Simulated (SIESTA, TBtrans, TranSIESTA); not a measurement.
# Green-function transport: 7 atomic layers of ZnSe(001), Se-terminated, between Pd(100) leads (relaxed at zero bias, lead layers held)

A study of how the conductance of 7 atomic layers of ZnSe(001), Se-terminated, between Pd(100) leads (relaxed at zero bias, lead layers held) changes with the level of theory. The current runs along the third cell vector; the first and last atoms are layers of the leads.

Program: SIESTA 5.4.2, TranSIESTA 5.4.2 and TBtrans 5.4.2. Level of theory: PBE, numerical atomic orbitals (DZP), PseudoDojo norm-conserving files converted to PSML; other levels are named step by step, in the first sound run; inputs show where later runs differ. Results are calculated unless marked as measured.

Report form: the programs' logs are mostly left out.

In doubt: a PseudoDojo file used here is known to give poor structures and forces, which bears on pressures, cells, forces and phonons.

**1. Starting point**

The cell holds 33 atoms: 26 Pd, 4 Se and 3 Zn. Its edges and angles: a = 3.940 Å, b = 3.940 Å, c = 36.081 Å, α = 90.0°, β = 90.0°, γ = 90.0°. Regions: left electrode layer, 8 atoms (8 Pd); scattering region, 17 atoms (10 Pd, 4 Se and 3 Zn); right electrode layer, 8 atoms (8 Pd). The structure's axis is c.

**2. Relaxation with the leads held**

The cell was put together by a script, and a conductance hangs on how the channel binds, so the channel relaxes first, in a cell of fixed length. The input lists the atoms that are held; the electrode layers are among them, since they must match the electrode run.

File RELAX.fdf:

```
SystemLabel RELAX
NumberOfAtoms 33
NumberOfSpecies 3
%block ChemicalSpeciesLabel
  1 46 Pd
  2 34 Se
  3 30 Zn
%endblock ChemicalSpeciesLabel
LatticeConstant 1.0 Ang
%block LatticeVectors
  3.940000 0.000000 0.000000
  0.000000 3.940000 0.000000
  0.000000 0.000000 36.081240
%endblock LatticeVectors
AtomicCoordinatesFormat Ang
%block AtomicCoordinatesAndAtomicSpecies
  0.000000 0.000000 0.985000 1
  1.970000 1.970000 0.985000 1
  1.970000 0.000000 2.955000 1
  0.000000 1.970000 2.955000 1
  0.000000 0.000000 4.925000 1
  1.970000 1.970000 4.925000 1
  1.970000 0.000000 6.895000 1
  0.000000 1.970000 6.895000 1
  0.000000 0.000000 8.865000 1
  1.970000 1.970000 8.865000 1
  1.970000 0.000000 10.835000 1
  0.000000 1.970000 10.835000 1
  0.000000 0.000000 12.637221 2
  1.970000 0.000000 14.110021 3
  1.970000 1.970000 15.582820 2
  0.000000 1.970000 17.055620 3
  0.000000 0.000000 18.528420 2
  1.970000 0.000000 20.001219 3
  1.970000 1.970000 21.474019 2
  1.970000 0.000000 23.276240 1
  0.000000 1.970000 23.276240 1
  0.000000 0.000000 25.246240 1
  1.970000 1.970000 25.246240 1
  1.970000 0.000000 27.216240 1
  0.000000 1.970000 27.216240 1
  0.000000 0.000000 29.186240 1
  1.970000 1.970000 29.186240 1
  1.970000 0.000000 31.156240 1
  0.000000 1.970000 31.156240 1
  0.000000 0.000000 33.126240 1
  1.970000 1.970000 33.126240 1
  1.970000 0.000000 35.096240 1
  0.000000 1.970000 35.096240 1
%endblock AtomicCoordinatesAndAtomicSpecies
XC.Functional GGA
XC.Authors PBE
PAO.BasisSize DZP
PAO.EnergyShift 0.01 Ry
PAO.SplitNorm 0.15
Mesh.Cutoff 250 Ry
ElectronicTemperature 800 K
Spin non-polarized
MaxSCFIterations 70
SCF.MustConverge true
SCF.DM.Tolerance 0.001
SCF.H.Tolerance 0.01 eV
SCF.Mixer.Method Pulay
SCF.Mixer.Weight 0.05
SCF.Mixer.History 10
WriteMullikenPop 1
%block kgrid.MonkhorstPack
  5 0 0 0.0
  0 5 0 0.0
  0 0 1 0.0
%endblock kgrid.MonkhorstPack
Diag.ParallelOverK true
MD.TypeOfRun Broyden
MD.Steps 16
MD.MaxForceTol 0.08 eV/Ang
MD.MaxDispl 0.15 Ang
Geometry.Must.Converge false
WriteForces true
WriteMDXmol true
%block Geometry.Constraints
  atom [1 -- 8]
  atom [26 -- 33]
%endblock Geometry.Constraints
```

Command:

```console
$ OMP_NUM_THREADS=1 mpirun -n 4 siesta RELAX.fdf > relax.out
```

It took 11 min on 4 MPI ranks of Arm Neoverse V1, shared host; peak memory 1.4 GiB.

Step by step:

```
step  energy less that of the first step (eV)
   1                                   0.0000
   2                                  -0.0374
   3                                  -0.1399
   4                                  -0.1387
   5                                  -0.1520
```

The atoms that moved most (Å):

```
atom     dx     dy      dz  length
Pd20  0.000  0.000   0.090   0.090
Pd11  0.000  0.000  -0.089   0.089
Pd21  0.000  0.000  -0.085   0.085
Pd12  0.000  0.000   0.085   0.085
Pd22  0.000  0.000   0.040   0.040
Pd10  0.000  0.000  -0.039   0.039
Se13  0.000  0.000  -0.037   0.037
Se19  0.000  0.000   0.037   0.037
```

Final coordinates:

```xyz
33
Lattice="3.9400 0.0000 0.0000 0.0000 3.9400 0.0000 0.0000 0.0000 36.0812" Properties=species:S:1:pos:R:3 pbc="T T T"
Pd    0.0000    0.0000    0.9850
Pd    1.9700    1.9700    0.9850
Pd    1.9700    0.0000    2.9550
Pd    0.0000    1.9700    2.9550
Pd    0.0000    0.0000    4.9250
Pd    1.9700    1.9700    4.9250
Pd    1.9700    0.0000    6.8950
Pd    0.0000    1.9700    6.8950
Pd    0.0000    0.0000    8.8858
Pd    1.9700    1.9700    8.8258
Pd    1.9700    0.0000   10.7462
Pd    0.0000    1.9700   10.9196
Se    0.0000    0.0000   12.6004
Zn    1.9700    0.0000   14.1148
Se    1.9700    1.9700   15.5880
Zn    0.0000    1.9700   17.0559
Se    0.0000    0.0000   18.5234
Zn    1.9700    0.0000   19.9976
Se    1.9700    1.9700   21.5109
Pd    1.9700    0.0000   23.3658
Pd    0.0000    1.9700   23.1916
Pd    0.0000    0.0000   25.2867
Pd    1.9700    1.9700   25.2251
Pd    1.9700    0.0000   27.2145
Pd    0.0000    1.9700   27.2234
Pd    0.0000    0.0000   29.1862
Pd    1.9700    1.9700   29.1862
Pd    1.9700    0.0000   31.1562
Pd    0.0000    1.9700   31.1562
Pd    0.0000    0.0000   33.1262
Pd    1.9700    1.9700   33.1262
Pd    1.9700    0.0000   35.0962
Pd    0.0000    1.9700   35.0962
```

Numbers from this step:

```
free energy                            : -126084.0544 eV
Fermi energy                           : -4.566 eV
orbitals                               : 623
largest force component on a free atom : 0.06470 eV/Å
geometry steps                         : 6
```

The path lists 5 of the run's 6 geometries; the energy of the last one is missing from the table. From the first geometry to the last the energy changes by -0.152 eV.

**3. Bulk run of the lead**

This step: PBE, numerical atomic orbitals (DZP), PseudoDojo norm-conserving files converted to PSML; periodic bulk run (SIESTA 5.4.2).

System of this step: principal layer of the lead. It takes space group Fm-3m (No. 225, cubic). The conventional cell has a = 3.940 Å, b = 3.940 Å, c = 3.940 Å, α = 90.00°, β = 90.00°, γ = 90.00°. Pd has 12 Pd at 2.79 Å nearest.

First the electrode alone: a periodic run of one principal layer, saved for the self-energies. Its Fermi level is the reference for all that follows.

File ELEC.fdf:

```
SystemLabel ELEC
NumberOfAtoms 8
NumberOfSpecies 3
%block ChemicalSpeciesLabel
  1 46 Pd
  2 34 Se
  3 30 Zn
%endblock ChemicalSpeciesLabel
LatticeConstant 1.0 Ang
%block LatticeVectors
  3.940000 0.000000 0.000000
  0.000000 3.940000 0.000000
  0.000000 0.000000 7.880000
%endblock LatticeVectors
AtomicCoordinatesFormat Ang
%block AtomicCoordinatesAndAtomicSpecies
  0.000000 0.000000 0.985000 1
  1.970000 1.970000 0.985000 1
  1.970000 0.000000 2.955000 1
  0.000000 1.970000 2.955000 1
  0.000000 0.000000 4.925000 1
  1.970000 1.970000 4.925000 1
  1.970000 0.000000 6.895000 1
  0.000000 1.970000 6.895000 1
%endblock AtomicCoordinatesAndAtomicSpecies
XC.Functional GGA
XC.Authors PBE
PAO.BasisSize DZP
PAO.EnergyShift 0.01 Ry
PAO.SplitNorm 0.15
Mesh.Cutoff 300 Ry
ElectronicTemperature 300 K
Spin non-polarized
MaxSCFIterations 200
SCF.MustConverge true
SCF.DM.Tolerance 0.0001
SCF.H.Tolerance 0.001 eV
SCF.Mixer.Method Pulay
SCF.Mixer.Weight 0.05
SCF.Mixer.History 10
WriteMullikenPop 1
%block kgrid.MonkhorstPack
  8 0 0 0.0
  0 8 0 0.0
  0 0 12 0.0
%endblock kgrid.MonkhorstPack
Diag.ParallelOverK true
TS.HS.Save true
TS.DE.Save true
```

Command:

```console
$ OMP_NUM_THREADS=1 mpirun -n 4 siesta ELEC.fdf > dzp.lead.out
```

The job ended after 32 s (4 MPI ranks; peak memory 0.89 GiB).

Numbers from this step:

| Item | Value |
| --- | --- |
| free energy | -29486.8948 eV |
| Fermi energy | -5.536 eV |
| orbitals | 152 |
| largest coupling past the next principal layer | 0 eV |

SIESTA lists orbital radii in bohr. The longest on the lead's atoms, 7.50 bohr, is 3.97 Å, so two such orbitals overlap up to 7.94 Å; the nearest atoms of layers two apart are 10.05 Å apart. The projectors of the pseudopotentials let the Hamiltonian reach a little farther than the overlap.

A principal layer may touch only the next one. The stored Hamiltonian has no element past the next layer.

**4. Self-consistent junction, 0 V**

This step: PBE, numerical atomic orbitals (DZP), PseudoDojo norm-conserving files converted to PSML; open system by non-equilibrium Green functions (TranSIESTA 5.4.2).

System of this step: 7 atomic layers of ZnSe(001), Se-terminated, between Pd(100) leads as built, then relaxed. The cell holds 33 atoms: 26 Pd, 4 Se and 3 Zn. Cell: a = 3.940 Å, b = 3.940 Å, c = 36.081 Å, α = 90.0°, β = 90.0°, γ = 90.0°. Regions: left electrode layer, 8 atoms (8 Pd); scattering region, 17 atoms (10 Pd, 4 Se and 3 Zn); right electrode layer, 8 atoms (8 Pd). The structure's axis is c.

The scattering region is made self-consistent with the leads attached; the density comes from a contour in the complex plane, and the charge is free to flow in or out.

File DEV.fdf:

```
SystemLabel DEV
NumberOfAtoms 33
NumberOfSpecies 3
%block ChemicalSpeciesLabel
  1 46 Pd
  2 34 Se
  3 30 Zn
%endblock ChemicalSpeciesLabel
LatticeConstant 1.0 Ang
%block LatticeVectors
  3.940000 0.000000 0.000000
  0.000000 3.940000 0.000000
  0.000000 0.000000 36.081240
%endblock LatticeVectors
AtomicCoordinatesFormat Ang
%block AtomicCoordinatesAndAtomicSpecies
  0.000000 0.000000 0.985000 1
  1.970000 1.970000 0.985000 1
  1.970000 0.000000 2.955000 1
  0.000000 1.970000 2.955000 1
  0.000000 0.000000 4.925000 1
  1.970000 1.970000 4.925000 1
  1.970000 0.000000 6.895000 1
  0.000000 1.970000 6.895000 1
  0.000000 -0.000000 8.885802 1
  1.970000 1.970000 8.825825 1
  1.970000 0.000000 10.746230 1
  0.000000 1.970000 10.919578 1
  -0.000000 0.000000 12.600355 2
  1.970000 -0.000000 14.114848 3
  1.970000 1.970000 15.588014 2
  0.000000 1.970000 17.055854 3
  0.000000 -0.000000 18.523420 2
  1.970000 -0.000000 19.997589 3
  1.970000 1.970000 21.510869 2
  1.970000 -0.000000 23.365780 1
  0.000000 1.970000 23.191637 1
  -0.000000 0.000000 25.286707 1
  1.970000 1.970000 25.225131 1
  1.970000 0.000000 27.214519 1
  0.000000 1.970000 27.223410 1
  0.000000 0.000000 29.186240 1
  1.970000 1.970000 29.186240 1
  1.970000 0.000000 31.156240 1
  0.000000 1.970000 31.156240 1
  0.000000 0.000000 33.126240 1
  1.970000 1.970000 33.126240 1
  1.970000 0.000000 35.096240 1
  0.000000 1.970000 35.096240 1
%endblock AtomicCoordinatesAndAtomicSpecies
XC.Functional GGA
XC.Authors PBE
PAO.BasisSize DZP
PAO.EnergyShift 0.01 Ry
PAO.SplitNorm 0.15
Mesh.Cutoff 300 Ry
ElectronicTemperature 300 K
Spin non-polarized
MaxSCFIterations 200
SCF.MustConverge true
SCF.DM.Tolerance 0.002
SCF.H.Tolerance 0.03 eV
TS.SCF.DM.Tolerance 0.0001
TS.SCF.H.Tolerance 2.205e-04 Ry
SCF.Mixer.Method Pulay
SCF.Mixer.Weight 0.05
SCF.Mixer.History 10
WriteMullikenPop 1
%block kgrid.MonkhorstPack
  8 0 0 0.0
  0 8 0 0.0
  0 0 2 0.0
%endblock kgrid.MonkhorstPack
%block TS.Elecs
  Left
  Right
%endblock TS.Elecs
%block TS.Elec.Left
  HS ELEC.TSHS
  DM-init bulk
  chemical-potential Left
  semi-inf-direction -A3
  electrode-position 1
  bulk true
  Eta 0.0001 eV
  Out-of-core true
  tbt.Out-of-core false
%endblock TS.Elec.Left
%block TS.Elec.Right
  HS ELEC.TSHS
  DM-init bulk
  chemical-potential Right
  semi-inf-direction +A3
  electrode-position end -1
  bulk true
  Eta 0.0001 eV
  Out-of-core true
  tbt.Out-of-core false
%endblock TS.Elec.Right
%block TS.ChemPots
  Left
  Right
%endblock TS.ChemPots
%block TS.ChemPot.Left
  mu V/2
  contour.eq
    begin
      C-Left
      T-Left
    end
%endblock TS.ChemPot.Left
%block TS.Contour.C-Left
  part circle
  from -150.0 eV + V/2 to -10 kT + V/2
  points 40
  method g-legendre
%endblock TS.Contour.C-Left
%block TS.Contour.T-Left
  part tail
  from prev to inf
  points 10
  method g-fermi
%endblock TS.Contour.T-Left
%block TS.ChemPot.Right
  mu -V/2
  contour.eq
    begin
      C-Right
      T-Right
    end
%endblock TS.ChemPot.Right
%block TS.Contour.C-Right
  part circle
  from -150.0 eV - V/2 to -10 kT - V/2
  points 40
  method g-legendre
%endblock TS.Contour.C-Right
%block TS.Contour.T-Right
  part tail
  from prev to inf
  points 10
  method g-fermi
%endblock TS.Contour.T-Right
TS.Elecs.Neglect.Principal true
TS.Contours.Eq.Pole 2.5 eV
%block TS.Contours.nEq
  neq
%endblock TS.Contours.nEq
%block TS.Contour.nEq.neq
  part line
  from -|V|/2 - 5 kT to |V|/2 + 5 kT
  delta 0.02 eV
  method mid-rule
%endblock TS.Contour.nEq.neq
Diag.ParallelOverK true
SaveElectrostaticPotential true
DM.UseSaveDM true
SolutionMethod transiesta
TS.Voltage 0 eV
TS.SCF.dQ.Converge false
TS.Contours.nEq.Eta 0.005 eV
```

Command:

```console
$ OMP_NUM_THREADS=1 mpirun -n 4 siesta DEV.fdf > dzp.scf0.out
```

Run time: 25 min. Hardware: 4 MPI ranks; peak memory 1.5 GiB.

This step gave:

```yaml
orbitals: 623
excess_charge_of_the_open_region: 6.82e-4 e
```

The open region is not held to a fixed charge; it ends 6.8e-4 electron over neutrality, which is small.

**5. Transmission at zero bias**

This step: PBE, numerical atomic orbitals (DZP), PseudoDojo norm-conserving files converted to PSML; open system by non-equilibrium Green functions (TBtrans 5.4.2).

With the Hamiltonian fixed, the transmission follows on an energy grid along the real axis; no further self-consistency is needed.

File TBT.fdf:

```
TS.Voltage 0 eV
%block TBT.k
  14 0 0 0.0
  0 14 0 0.0
  0 0 1 0.0
%endblock TBT.k
%block TBT.Contour.line
  from -0.62 eV to 0.62 eV
  delta 0.04 eV
  method mid-rule
%endblock TBT.Contour.line
TBT.T.Bulk true
TBT.DOS.Gf true
TBT.T.Eig 0
TBT.Elecs.Eta 0.0001 eV
%include DEV.fdf
```

Command:

```console
$ OMP_NUM_THREADS=1 mpirun -n 4 tbtrans TBT.fdf > dzp.tbt0.out
```

The job ended after 5.2 min (4 MPI ranks; peak memory 0.23 GiB).

This step gave:

```
transmission at the Fermi level : 0.05686
open channels of the lead       : 3.163
conductance                     : 0.06465 G₀
conductance per area            : 3.23e13 S/m²
```

One spin. Transmission against energy, zero at the Fermi level:

```
energy (eV)  transmission
     -0.600        0.0397
     -0.560        0.0420
     -0.520        0.0420
     -0.480        0.0400
     -0.440        0.0443
     -0.400        0.0518
     -0.360        0.0573
     -0.320        0.0664
     -0.280        0.0745
     -0.240        0.0750
     -0.200        0.0749
     -0.160        0.0769
     -0.120        0.0829
     -0.080        0.0905
     -0.040        0.0692
      0.000        0.0569
      0.040        0.0642
      0.080        0.0628
      0.120        0.0566
      0.160        0.0624
      0.200        0.0427
      0.240        0.0464
      0.280        0.0205
      0.320        0.0348
      0.360        0.0221
      0.400        0.0246
      0.440        0.0298
      0.480        0.0205
      0.520        0.0195
      0.560        0.0194
      0.600        0.0197
```

At the mean Fermi level; k in fractions of b1, b2. Transmission by k, the first 40 of 100 rows:

```
      k1       k2    weight        t
 -0.4286        0    0.0102  0.05413
 -0.3571        0    0.0102  0.03272
 -0.2857        0    0.0102  0.01592
 -0.2143        0    0.0102  0.02913
 -0.1429        0    0.0102    0.337
-0.07143        0    0.0102   0.3998
       0        0  0.005102   0.2606
     0.5        0  0.005102  0.05933
 -0.4286  0.07143    0.0102  0.05739
 -0.3571  0.07143    0.0102  0.02333
 -0.2857  0.07143    0.0102  0.02262
 -0.2143  0.07143    0.0102   0.1371
 -0.1429  0.07143    0.0102  0.05551
-0.07143  0.07143    0.0102   0.3526
       0  0.07143    0.0102   0.4211
 0.07143  0.07143    0.0102   0.3526
  0.1429  0.07143    0.0102  0.05551
  0.2143  0.07143    0.0102   0.1371
  0.2857  0.07143    0.0102  0.02262
  0.3571  0.07143    0.0102  0.02333
  0.4286  0.07143    0.0102  0.05739
     0.5  0.07143    0.0102   0.0662
 -0.4286   0.1429    0.0102  0.00348
 -0.3571   0.1429    0.0102  0.02169
 -0.2857   0.1429    0.0102  0.01387
 -0.2143   0.1429    0.0102  0.03415
 -0.1429   0.1429    0.0102  0.05987
-0.07143   0.1429    0.0102  0.08265
       0   0.1429    0.0102   0.3583
 0.07143   0.1429    0.0102  0.08265
  0.1429   0.1429    0.0102  0.05987
  0.2143   0.1429    0.0102  0.03415
  0.2857   0.1429    0.0102  0.01387
  0.3571   0.1429    0.0102  0.02169
  0.4286   0.1429    0.0102  0.00348
     0.5   0.1429    0.0102  0.03025
 -0.4286   0.2143    0.0102   0.1482
 -0.3571   0.2143    0.0102  2.83e-4
 -0.2857   0.2143    0.0102  0.02076
 -0.2143   0.2143    0.0102  0.03448
```

Mulliken DOS an atom, one spin over height of the atomic layer and energy from the Fermi level.

Values in states/eV, 22 rows by 12 columns, each cell a mean:
```
0.12 0.10 0.05 0.03 0.02 0.01 0.02 0.03 0.05 0.10 0.12 0.12
0.15 0.12 0.09 0.03 0.02 0.01 0.02 0.03 0.06 0.11 0.13 0.14
0.17 0.14 0.11 0.03 0.02 0.01 0.02 0.03 0.15 0.16 0.16 0.16
0.19 0.24 0.30 0.03 0.03 0.01 0.03 0.04 0.59 0.39 0.22 0.16
0.19 0.28 0.35 0.04 0.04 0.01 0.03 0.04 0.30 0.25 0.17 0.13
0.17 0.20 0.19 0.03 0.03 0.01 0.03 0.03 0.20 0.21 0.17 0.13
0.24 0.29 0.27 0.04 0.04 0.02 0.04 0.04 0.29 0.30 0.22 0.19
0.65 0.45 0.39 0.05 0.04 0.02 0.04 0.05 0.37 0.43 0.62 0.49
0.70 0.66 0.34 0.06 0.05 0.03 0.05 0.06 0.33 0.62 0.62 0.72
0.88 0.77 0.34 0.06 0.05 0.02 0.05 0.06 0.33 0.73 0.74 0.82
1.42 0.88 0.33 0.06 0.05 0.02 0.05 0.06 0.33 0.79 1.08 1.30
1.18 0.88 0.30 0.06 0.04 0.02 0.05 0.06 0.31 0.93 1.13 1.42
1.45 1.04 0.33 0.08 0.05 0.02 0.05 0.07 0.32 1.07 1.35 1.63
1.54 0.95 0.25 0.07 0.05 0.02 0.05 0.07 0.25 0.97 1.48 1.74
1.60 1.01 0.24 0.07 0.05 0.02 0.05 0.07 0.24 1.02 1.49 1.59
1.58 1.11 0.27 0.08 0.06 0.02 0.06 0.08 0.25 1.01 1.34 1.34
1.48 1.04 0.25 0.08 0.06 0.02 0.06 0.08 0.23 0.95 1.26 1.19
1.22 0.86 0.21 0.07 0.05 0.02 0.05 0.07 0.21 0.86 1.14 1.04
1.17 0.84 0.19 0.06 0.05 0.02 0.05 0.06 0.19 0.84 1.09 1.00
1.22 0.83 0.19 0.06 0.04 0.02 0.04 0.06 0.19 0.81 1.04 1.04
1.04 0.87 0.20 0.07 0.04 0.01 0.04 0.07 0.20 0.87 0.98 0.80
1.04 0.86 0.19 0.06 0.04 0.01 0.04 0.06 0.19 0.87 0.99 0.82
```
Columns: height of the atomic layer (Å) from 8.86 to 27.2 (not evenly spaced); rows upwards: energy from the Fermi level (eV) from -0.6 to 0.6.

One spin. The open channels of the lead by energy, zero at the Fermi level:

energy (eV), open channels of the lead and a bar from the least value:
```
   -0.600       4.65 ############################
   -0.560       4.42 ##########################
   -0.480       4.57 ###########################
   -0.440       4.55 ###########################
   -0.360       4.65 ############################
   -0.320       4.73 ############################
   -0.240       4.61 ###########################
   -0.200       4.65 ############################
   -0.160       4.95 ##############################
   -0.080       4.26 ########################
   -0.040       3.65 ####################
    0.000       3.16 ################
    0.040       2.69 ############
    0.080       2.27 #########
    0.160       1.98 ######
    0.200       1.68 ####
    0.240       1.47 ##
    0.320       1.19 
    0.360       1.19 
    0.440       1.31 #
    0.480       1.31 #
    0.560       1.29 #
    0.600       1.29 #
```

One spin; device region. Table of density of states, device by energy, zero at the Fermi level; read off at these points:

```
energy (eV)  density of states, device (states/eV)
     -0.600                                   9.61
     -0.560                                   10.0
     -0.520                                   9.54
     -0.480                                   10.7
     -0.440                                   10.2
     -0.400                                   10.8
     -0.360                                   10.9
     -0.320                                   11.5
     -0.280                                   15.0
     -0.240                                   12.7
     -0.200                                   14.2
     -0.160                                   14.8
     -0.120                                   13.4
     -0.080                                   14.4
     -0.040                                   12.5
      0.000                                   10.9
      0.040                                   12.3
      0.080                                   8.72
      0.120                                   8.01
      0.160                                   7.12
      0.200                                   6.31
      0.240                                   4.08
      0.280                                   1.91
      0.320                                   2.50
      0.360                                   2.55
      0.400                                   3.68
      0.440                                   3.23
      0.480                                   1.70
      0.520                                   1.69
      0.560                                   1.37
      0.600                                   1.33
```

The conductance is 0.0647 G0. That is a thermal mean; T at the Fermi level itself gives 0.0569 G0, and T(E) is not smooth near it. By hand: With G0 = 2e²/h = 77.48 µS, G = 0.0647 × 77.48 µS = 5.01 µS, a resistance of 200 kΩ a cell. Per area that is a resistance of 0.0310 Ω µm².

(Continued in part 2 of 2.)

[Logs are printed without paths, hosts, clocks, repeated set-up lines and the standing remarks that a program may print on its own settings, such as how far it seeks lower states.]

[Hosts, paths, dates, database ids (printed as entryN), source tags and the programs' standing remarks are cut or masked in the printed files.]
